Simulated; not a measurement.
Computed results, one entry a study.

```cif
data_sic
_symmetry_space_group_name_H-M 'P 1'
_symmetry_Int_Tables_number 1
_cell_length_a 3.1389
_cell_length_b 3.1389
_cell_length_c 30.3975
_cell_angle_alpha 90.000
_cell_angle_beta 90.000
_cell_angle_gamma 120.000
_cell_volume 259.37
loop_
_atom_site_label
_atom_site_type_symbol
_atom_site_fract_x
_atom_site_fract_y
_atom_site_fract_z
_atom_site_occupancy
C1 C 0.66667 0.33333 0.29608 1
Si2 Si 0.33333 0.66667 0.30087 1
C3 C 0.33333 0.66667 0.37282 1
Si4 Si 0.66667 0.33333 0.37007 1
C5 C 0.66667 0.33333 0.45752 1
Si6 Si 0.33333 0.66667 0.45810 1
C7 C 0.33333 0.66667 0.54248 1
Si8 Si 0.66667 0.33333 0.54190 1
C9 C 0.66667 0.33333 0.62718 1
Si10 Si 0.33333 0.66667 0.62993 1
C11 C 0.33333 0.66667 0.70392 1
Si12 Si 0.66667 0.33333 0.69913 1
_calc_subject '6-layer honeycomb SiC (AA') in a perpendicular field'
_calc_method 'plane-wave DFT, PBE-D3(BJ), built-in PAW (and 1 further level or step)'
_calc_program 'unnamed code'
_calc_settings_of_one_run 'cutoff 420 eV, 18×18×1 k-mesh, smearing width 0.02585 eV, 6 layers, stack 6-layer honeycomb SiC (AA'), PAW set soft 2'
_calc_cost '6 runs, 8.9 min in all on 2 threads of AMD EPYC 7R13 (Zen 3), shared host (the runs of this entry)'
_calc_notes 'The program’s warnings: xc potential rough in thin density. Semilocal functionals give gaps that are too small, and excitons are not included.'
_calc_gap_without_field '1.04 eV'
_calc_ionisation_energy_upper_face '4.57 eV'
_calc_electron_affinity_upper_face '3.53 eV'
_calc_equivalent_conductor_thickness_atoms_held '14.0 Å'
```

[Logs are printed without paths, hosts, clocks, repeated set-up lines and the standing remarks that a program may print on its own settings, such as how far it seeks lower states.]

[Hosts, paths, dates, database ids (printed as entryN), source tags and the programs' standing remarks are cut or masked in the printed files.]

[Maps of the electrostatic potential energy from the program leave out the sawtooth potential of an applied field or a dipole correction, so their vacuum need not be flat; planar profiles and work functions include it.]
